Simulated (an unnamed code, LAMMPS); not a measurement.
# A ladder of settings on Li+ TFSI- in sulfolane at 300 K (166 atoms), part 2 of 3

Aim: see how far forces, energy, pressure and gap of Li+ TFSI- in sulfolane at 300 K (166 atoms) move when the settings change, and what each change costs. A setting counts as converged where the r.m.s. difference of forces stays under 1 % of the r.m.s. force.

unnamed code; Kohn-Sham DFT, PBE+D3(BJ), PAW (set soft_2), plane waves.

The cell: 24 O, 12 S, 42 C, 80 H, 1 N, 6 F and 1 Li. The network of contacts between molecules at the start is that of the classical potential that made the cell. The density was typed from a rule of thumb and may lie off the real one at this temperature. Sampling is at Γ alone, for a cell whose shortest periodic width is 12 Å.

So far. Step 4 (Functional r2SCAN+D3(BJ) (500 eV)): Forces differ from the reference by 219 meV/Å r.m.s., 24 % of their size; the pressure by -2.1 GPa and the gap by +0.52 eV. It took 82 s and 11 cycles; the reference's time can't be set against it, since the two runs asked for unlike analyses.

**5. Support functions medium**

With localised support functions most steps grow linearly with size, though the diagonalisation grows faster unless the density matrix is cut; this run measures error and cost at this size. Besides, the program derives a nominal cutoff of 631 eV for this run, against the reference's 420.

This step: Kohn-Sham DFT, PBE+D3(BJ), PAW (set soft_2), localised support functions (medium) (unnamed code).

Input file input.yaml:

```yaml
crystal:
  lattice:
    - [12.24636, 0.0, 0.0]
    - [0.0, 12.24636, 0.0]
    - [0.0, 0.0, 12.24636]
  atoms:
    [... the 166 atom lines of step 3 ...]
kpoints:
  mp_grid: { grid: [1, 1, 1] }
hamiltonian:
  xc: pbe
  dispersion: d3bj
scf:
  occupations: { method: fixed }
  eigensolver: { kind: { support_functions: { accuracy: medium } } }
  max_iter: 150
output:
  forces: true
  stress: true
  populations: true
  dos:
    method: { smearing: { sigma: 0.1 } }
    de: 0.1
    projected: { site_lists: { C: [C], F: [F], H: [H], Li: [Li], "N": ["N"] } }
  eigenvalues: true
```

On the command line:

```console
$ dft run input.yaml --threads 4 --pin off --max-ram 15872MiB --backend cpu --events-out ev --progress --plain --runs-dir out
```

Numbers of over 12 decimals in the logs are rounded to 6 here.

Output:

```text
Warning: scf.eigensolver.kind.support_functions: disabling space-group detection — the functions' gradient is summed over unrotated k-points, so no spatial operation reduces the k-mesh or symmetrises the density; time reversal is kept, so that k and −k are solved as one point where they differ and the mesh holds both, and exact exchange and, on two spinor components, a DFT+U term hold to it where the run has them: [...]
Warning: basis.ecutwfc = 631 eV, auto-derived: no grid that the accuracy of the support functions lays serves the files at the lower one that their records recommend; a deck with other species or settings can derive another value
settings of this run that can trade accuracy for cost: scf.eigensolver.kind.support_functions [...]
[...]
Crystal: 166 atoms, lattice volume = 1836.627 Å³
Basis set: ecut = 631 eV, 66299 PW (Γ), exchange–correlation on 216×216×216 points (8 copies of the dense FFT grid, shifted against one another)
Bands: 309, of which v1, the nominal top of the filled ones, is band 257 counted from 1 (256 counted from 0)
Symmetry: 1 space group operations
k-points: 1
[...]
SCF iter   1: F=—  HF=-41857.359663 eV  |F-HF|=—  |Δ(HF+E_count)|=         —  Δρ=2.41e-1  dr2=2.75e3  ethr=1.00e-1
[...]
SCF iter  15: F=—  HF=-41689.065845 eV  |F-HF|=—  |Δ(HF+E_count)|=   3.18e-3  Δρ=1.47e-5  dr2=5.87e-6  ethr=3.44e-9  κ⁻¹=1.0e-4(r=7)
SCF iter  16: F=-41689.068491 eV  HF=-41689.068492 eV  |F-HF|=5.45e-7  |Δ(HF+E_count)|=   2.65e-3  Δρ=5.20e-6  dr2=1.22e-6  ethr=1.14e-9
SCF 1 converged in 16 iterations: F = -41689.111405 eV  dr2 = 1.22e-6
[...]
output.dos: on the support functions the solved levels are converged up to 6.991 eV from the Fermi level, so that the curves end at 6.385 eV, below the run's highest bands: a larger scf.n_extra_bands or scf.max_iter (beside forces or a stress its default or more) can extend them
SCF converged after 16 iterations
Stability not checked: this state was not tested for a lower state beside it, because the mixer in use, unlike msr1, does not test its closes by its own steps (another_mixer; see scf.mixing.algorithm and scf.lower_state_search)
Free energy (F): -41689.111405 eV
[...]
Internal energy: -41689.111405 eV  (E = F + TS)
E sigma→0 (E₀):  -41689.111405 eV
Fermi energy:    -0.503458 eV
[...]
Σ components = -41689.111405   (vs F -41689.111405, Δ=0.00e0)
--- Forces (eV/Å), atoms counted from 1 ---
  atom   1  O     -0.39659484    -0.49629613     0.28324455
  atom   2  S     -1.31196782     2.03225008     0.06861501
  atom   3  O     -0.83948146     0.05705547     1.09581737
  atom   4  C      1.31093759    -1.99814447     1.17669430
[...]
atom 166  Li     0.44223026    -0.23855019     0.24828297
  max |Σ_I F_I| component: 2.93e-3 eV/Å
--- Stress (GPa, compression-positive) ---
        4.594886      -0.668668      -0.359373
       -0.668668       3.157386      -0.445187
       -0.359372      -0.445188       2.875702
  P = ⅓ Tr σ = 3.5427 GPa (35.427 kbar)
--- Band table (eV) ---
[...]
--- Löwdin populations: 166 sites ---
  site symbol       q [e]
     0      O      6.7745
     1      S      3.8653
     2      O      6.7644
[...]
165     Li      2.2581
  spilling = 0.017859 (of n_electrons = 514.000000)
[...]
```

It took 3.5 min on 4 threads of Arm Neoverse V2, shared host; peak memory 4.3 GiB.

The program notes that the band table was not solved further than the SCF left it and it switched symmetry off.

Keys that differ from the reference: support_functions.accuracy = "medium" and scf.max_iter = 150.

Forces differ from the reference by 5.7 meV/Å r.m.s., 0.62 % of their size, within a tolerance of 1 %; the energy by -4.2 meV/atom and the pressure by -0.025 GPa. It took 3.5 min and 16 cycles; the reference's time can't be set against it, since the two runs asked for unlike analyses.

**6. Support functions high**

The cell is solved in localised support functions.

This step: Kohn-Sham DFT, PBE+D3(BJ), PAW (set soft_2), localised support functions (high) (unnamed code).

input.yaml, the sections that differ from step 5:

```yaml
scf:
  occupations: { method: fixed }
  eigensolver: { kind: { support_functions: { accuracy: high } } }
  max_iter: 150
output:
  forces: true
  stress: true
  populations: true
  dos:
    method: { smearing: { sigma: 0.08 } }
    de: 0.1
    projected: { site_lists: { C: [C], F: [F], H: [H], Li: [Li], "N": ["N"] } }
  eigenvalues: true
# crystal, kpoints, hamiltonian: as in step 5
```

Output:

```text
Warning: scf.eigensolver.kind.support_functions: disabling space-group detection — the functions' gradient is summed over unrotated k-points, so no spatial operation reduces the k-mesh or symmetrises the density; time reversal is kept, so that k and −k are solved as one point where they differ and the mesh holds both, and exact exchange and, on two spinor components, a DFT+U term hold to it where the run has them: [...]
Warning: basis.ecutwfc = 795 eV, auto-derived: no grid that the accuracy of the support functions lays serves the files at the lower one that their records recommend; a deck with other species or settings can derive another value
settings of this run that can trade accuracy for cost: scf.eigensolver.kind.support_functions [...]
Engine: dft, aarch64-unknown-linux-gnu
Pseudopotentials: kind: paw
Pseudopotential: O, paw, valence charge 6, recommended cutoff 420 eV (normal), O.paw
Pseudopotential: S, paw, valence charge 6, recommended cutoff 420 eV (normal), S.paw
Pseudopotential: C, paw, valence charge 4, recommended cutoff 420 eV (normal), C.paw
Pseudopotential: H, paw, valence charge 1, recommended cutoff 420 eV (normal), H.paw
Pseudopotential: N, paw, valence charge 5, recommended cutoff 420 eV (normal), N.paw
Pseudopotential: F, paw, valence charge 7, recommended cutoff 420 eV (normal), F.paw
Pseudopotential: Li, paw, valence charge 3, recommended cutoff 420 eV (normal), Li.paw
[... 5 lines on functional and potentials left out ...]
Error: memory limit exceeded: the `scf loop` phase needs 18.41 GiB against the 14.40 GiB that it is held to where no share of the host's memory is typed; largest carriers: support functions 12.35 GiB, kept support functions 2.31 GiB, density mixer 1.20 GiB, ion tables 1.00 GiB, unmodelled-tail allowance 0.36 GiB; [...]
```

Elapsed: 7.6 s, on 4 threads; peak memory 0.95 GiB.

The run ended with an error.

The program's message: “Error: memory limit exceeded: the `scf loop` phase needs 18.41 GiB against the 14.40 GiB that it is held to where no share of the host's memory is typed; largest carriers: support functions 12.35 GiB, …”

**7. Support functions high**

After the refusal for memory the run is tried again with basis.xc_grid typed, in the hope of saving memory. Against the reference, the basis becomes support functions and the exchange-correlation grid changes.

input.yaml: that of step 6 with these lines changed.

```diff
@@ -25 +25,3 @@
   eigenvalues: true
+basis:
+  xc_grid: 1
```

Output:

```text
Warning: scf.eigensolver.kind.support_functions: disabling space-group detection — the functions' gradient is summed over unrotated k-points, so no spatial operation reduces the k-mesh or symmetrises the density; time reversal is kept, so that k and −k are solved as one point where they differ and the mesh holds both, and exact exchange and, on two spinor components, a DFT+U term hold to it where the run has them: [...]
Warning: basis.ecutwfc = 795 eV, auto-derived: no grid that the accuracy of the support functions lays serves the files at the lower one that their records recommend; a deck with other species or settings can derive another value
Warning: support functions under the default level of basis.xc_grid: at basis.xc_grid: 1 exchange and correlation are summed on fewer points, where forces can miss the bounds of the functions' level; take no difference of energies between a run at 1 and one at another level, and run at basis.xc_grid: [...]
settings of this run that can trade accuracy for cost: scf.eigensolver.kind.support_functions [...]
Engine: dft, aarch64-unknown-linux-gnu
Pseudopotentials: kind: paw
Pseudopotential: O, paw, valence charge 6, recommended cutoff 420 eV (normal), O.paw
Pseudopotential: S, paw, valence charge 6, recommended cutoff 420 eV (normal), S.paw
Pseudopotential: C, paw, valence charge 4, recommended cutoff 420 eV (normal), C.paw
Pseudopotential: H, paw, valence charge 1, recommended cutoff 420 eV (normal), H.paw
Pseudopotential: N, paw, valence charge 5, recommended cutoff 420 eV (normal), N.paw
Pseudopotential: F, paw, valence charge 7, recommended cutoff 420 eV (normal), F.paw
Pseudopotential: Li, paw, valence charge 3, recommended cutoff 420 eV (normal), Li.paw
Functional definition: PBE
  parameter kappa = 0.804
  parameter beta = 0.066725
  exchange = pbe_x(kappa = kappa, mu = beta*pi^2/3)
  correlation = pbe_c(beta = beta)
Error: memory limit exceeded: the `scf loop` phase needs 18.32 GiB against the 14.40 GiB that it is held to where no share of the host's memory is typed; largest carriers: support functions 12.35 GiB, kept support functions 2.31 GiB, density mixer 1.20 GiB, iteration grids 0.76 GiB, ion tables 0.63 GiB; [...]
```

Elapsed: 7.6 s, on 4 threads; peak memory 0.95 GiB.

The run ended with an error.

The program's message: “Error: memory limit exceeded: the `scf loop` phase needs 18.32 GiB against the 14.40 GiB that it is held to where no share of the host's memory is typed; largest carriers: support functions 12.35 GiB, …”

**8. Functional r2SCAN+D3(BJ) (500 eV)**

The meta-GGA r2SCAN uses the kinetic energy density as well as the density and its gradient. Besides, the parameters of the dispersion term change with the functional and the cutoff goes from 420 to 500 eV.

This step: Kohn-Sham DFT, r2SCAN+D3(BJ), PAW (set soft_2), plane waves (unnamed code).

input.yaml, the sections that differ from step 7:

```yaml
hamiltonian:
  xc: r2scan
  dispersion: d3bj
scf:
  occupations: { method: fixed }
output:
  forces: true
  stress: true
  populations: true
  dos:
    method: { smearing: { sigma: 0.15 } }
    de: 0.1
    projected: { site_lists: { C: [C], F: [F], H: [H], Li: [Li], "N": ["N"] } }
  eigenvalues: true
# crystal, kpoints: as in step 7
# basis: removed
```

Output:

```text
[...]
Crystal: 166 atoms, lattice volume = 1836.627 Å³
Basis set: ecut = 500 eV, 46681 PW (Γ), exchange–correlation on 360×360×360 points (64 copies of the dense FFT grid, shifted against one another)
Bands: 423, of which v1, the nominal top of the filled ones, is band 257 counted from 1 (256 counted from 0)
Symmetry: 1 space group operations
[...]
k-points: 1
[...]
SCF iter   1: F=—  HF=-41803.354711 eV  |F-HF|=—  |Δ(HF+E_count)|=         —  Δρ=1.09e-2  dr2=2.68e0  dr2_τ=1.42e1  ethr=1.77e-3  ⟨swp⟩=5.0  Hψ=1692  notcnv=0  defer=163
[...]
SCF iter  10: F=—  HF=-41801.656487 eV  |F-HF|=—  |Δ(HF+E_count)|=   2.31e-6  Δρ=3.49e-6  dr2=2.33e-7  dr2_τ=2.64e-8  ethr=1.95e-11  ⟨swp⟩=19.0  Hψ=3284  notcnv=0
SCF iter  11: F=-41801.656487 eV  HF=-41801.656487 eV  |F-HF|=6.31e-8  |Δ(HF+E_count)|=   2.39e-7  Δρ=1.32e-6  dr2=3.55e-8  dr2_τ=3.44e-9  ethr=1.95e-11  ⟨swp⟩=5.0  Hψ=1546  notcnv=0
SCF 1 converged in 11 iterations: F = -41801.656487 eV  dr2 = 3.55e-8
[...]
SCF converged after 11 iterations
Free energy (F): -41801.656487 eV
[...]
Internal energy: -41801.656487 eV  (E = F + TS)
E sigma→0 (E₀):  -41801.656487 eV
Fermi energy:    -0.854373 eV
[...]
Σ components = -41801.656487   (vs F -41801.656487, Δ=0.00e0)
--- Forces (eV/Å), atoms counted from 1 ---
  atom   1  O      0.22603439    -0.49787772     0.73941354
  atom   2  S     -1.66505882     2.21678397     0.26818433
  atom   3  O     -0.85422883    -0.11301692     0.38653991
  atom   4  C      1.19029127    -2.04120523     1.30055196
[...]
atom 166  Li     0.46675071    -0.23469334     0.25299940
  max |Σ_I F_I| component: 1.70e-4 eV/Å
--- Stress (GPa, compression-positive) ---
        2.674949      -0.663574      -0.624866
       -0.663574       0.961858      -0.525059
       -0.624865      -0.525059       0.654434
  P = ⅓ Tr σ = 1.4304 GPa (14.304 kbar)
--- Band table (eV) ---
[...]
--- Löwdin populations: 166 sites ---
  site symbol       q [e]
     0      O      6.7952
     1      S      3.8280
     2      O      6.7862
[...]
165     Li      2.2480
  spilling = 0.017981 (of n_electrons = 514.000000)
```

The job ended after 80 s (4 threads; peak memory 5 GiB; 5.2 min of CPU time).

Forces differ from the reference by 219 meV/Å r.m.s., 24 % of their size; the pressure by -2.1 GPa and the gap by +0.52 eV. It took 80 s and 11 cycles; the reference's time can't be set against it, since the two runs asked for unlike analyses.

**9. A run with a doubtful setting**

A doubtful change is made on purpose, to see how the program answers.

This step: Kohn-Sham DFT, PBE+D3(BJ), PAW (set soft_2), localised support functions (tight) (unnamed code).

input.yaml, the sections that differ from step 8:

```yaml
hamiltonian:
  xc: pbe
  dispersion: d3bj
scf:
  occupations: { method: fixed }
  eigensolver: { kind: { support_functions: { accuracy: tight } } }
  max_iter: 100
output:
  forces: true
# crystal, kpoints: as in step 8
```

Output:

```text
Error: YAML parse error: error: line 180 column 47: unknown variant `tight`, expected one of low, medium, high
   --> <input>:180:47
    |
178 | scf:
179 |   occupations: { method: fixed }
180 |   eigensolver: { kind: { support_functions: { accuracy: tight } } }
    |                                               ^ unknown variant `tight`, expected one of low, medium, high
181 |   max_iter: 100
182 | output:
    |
```

Wall time 0.02 s (4 threads); peak memory 0.022 GiB.

The run ended with an error.

The program's message: “Error: YAML parse error: error: line 180 column 47: unknown variant `tight`, expected one of low, medium, high”

The fault in the input: an unknown accuracy word (support_functions.accuracy = "tight"). The fix is to type low, medium or high.

**10. A repeat**

The input is that of the reference in all keys that bear on the result, so the run is a repeat.

This step: Kohn-Sham DFT, PBE+D3(BJ), PAW (set soft_2), plane waves (unnamed code).

input.yaml, the sections that differ from step 9:

```yaml
scf:
  occupations: { method: fixed }
output:
  forces: true
  stress: true
  populations: intrinsic
  dos:
    method: { smearing: { sigma: 0.1 } }
    de: 0.1
    projected: { site_lists: { C: [C], F: [F], H: [H], Li: [Li], "N": ["N"] } }
  eigenvalues: true
# crystal, kpoints, hamiltonian: as in step 9
```

Output:

```text
[...]
Crystal: 166 atoms, lattice volume = 1836.627 Å³
Basis set: ecut = 420 eV, 35825 PW (Γ), exchange–correlation on 180×180×180 points (8 copies of the dense FFT grid, shifted against one another)
Bands: 423, of which v1, the nominal top of the filled ones, is band 257 counted from 1 (256 counted from 0)
Symmetry: 1 space group operations
[...]
k-points: 1
[...]
SCF iter   1: F=—  HF=-41688.736518 eV  |F-HF|=—  |Δ(HF+E_count)|=         —  Δρ=7.07e-3  dr2=1.09e0  ethr=1.77e-3  ⟨swp⟩=5.0  Hψ=1598  notcnv=0  defer=163
[...]
SCF iter  11: F=-41688.414484 eV  HF=-41688.414484 eV  |F-HF|=8.36e-9  |Δ(HF+E_count)|=   4.23e-8  Δρ=1.13e-6  dr2=2.32e-8  ethr=1.95e-11  ⟨swp⟩=14.0  Hψ=3053  notcnv=0
SCF 1 converged in 11 iterations: F = -41688.414484 eV  dr2 = 2.32e-8
[...]
SCF converged after 11 iterations
Free energy (F): -41688.414484 eV
[...]
Internal energy: -41688.414484 eV  (E = F + TS)
E sigma→0 (E₀):  -41688.414484 eV
Fermi energy:    -0.503483 eV
[...]
--- Forces (eV/Å), atoms counted from 1 ---
  atom   1  O     -0.40127947    -0.49551564     0.28069768
  atom   2  S     -1.31046463     2.03242336     0.06700171
  atom   3  O     -0.84026305     0.05861391     1.10254438
  atom   4  C      1.31801693    -1.99149567     1.17290598
  atom   5  C      0.36308718     1.15585150    -0.21540149
  atom   6  C      0.99405210    -0.78178308    -1.51768876
  atom   7  C      0.89237140     1.08154931     1.27557632
  atom   8  H      0.63165047    -0.20124871    -0.47724510
  atom   9  H     -0.78031415     0.63527981    -1.03156353
  atom  10  H     -0.81166663    -0.69677450    -0.65015367
  atom  11  H      0.35918245    -0.39487021    -0.08360911
  atom  12  H      0.22044474    -0.65921872    -0.17956147
  atom  13  H      0.30197137     0.22221965     0.58038576
  atom  14  H     -0.81795607     0.49524727     0.04841639
[...]
atom 165  F      0.26948421    -0.58743767    -0.66203491
  atom 166  Li     0.44160798    -0.23815167     0.24792472
  max |Σ_I F_I| component: 1.61e-4 eV/Å
--- Stress (GPa, compression-positive) ---
        4.615985      -0.671149      -0.350907
       -0.671149       3.185347      -0.443283
       -0.350906      -0.443283       2.901378
  P = ⅓ Tr σ = 3.5676 GPa (35.676 kbar)
--- Band table (eV) ---
[...]
--- intrinsic populations: 166 sites ---
  site symbol       q [e]
     0      O      6.9331
     1      S      3.9178
     2      O      6.9260
[...]
165     Li      2.2594
  spilling = 0.000000 (of n_electrons = 514.000000)
```

The job ended after 31 s (4 threads; peak memory 2.6 GiB).

Forces differ from the reference by 0 meV/Å r.m.s., 0 % of their size.

Runs without a result: support functions high (refused); support functions high (refused).

**11. The ladder side by side**

Differences are against the plane-wave reference (Kohn-Sham DFT, PBE+D3(BJ), PAW (set soft_2), plane waves), whose r.m.s. force component is 0.922 eV/Å. Energies are set beside the reference only for runs with its functional, potentials and electron count. Times are for 4 threads of Arm Neoverse V2, shared host. The reference's time includes grids, which some other runs skip.

```
                              run  Δ force, r.m.s. (meV/Å)  share of r.m.s. force (%)  Δ energy (meV/atom)  Δ pressure (GPa)  Δ gap (eV)  cycles     time  host memory (GiB)
                        reference                        -                          -                    -                 -           -      11     35 s                2.6
functional r2SCAN+D3(BJ) (500 eV)                      219                       23.7                    -             -2.14       0.521      11     82 s                5.0
         support functions medium                     5.69                      0.618                -4.20           -0.0249      4.0e-4      16  3.5 min                4.3
functional r2SCAN+D3(BJ) (500 eV)                      219                       23.7                    -             -2.14       0.521      11     80 s                5.0
          repeat of the reference                        0                          0                    0                 0           0      11     31 s                2.6
```

(Part 2 of 3 ends here.)

[Logs are printed without paths, hosts, clocks, repeated set-up lines and the standing remarks that a program may print on its own settings, such as how far it seeks lower states.]

[Hosts, paths, dates, database ids (printed as entryN), source tags and the programs' standing remarks are cut or masked in the printed files.]
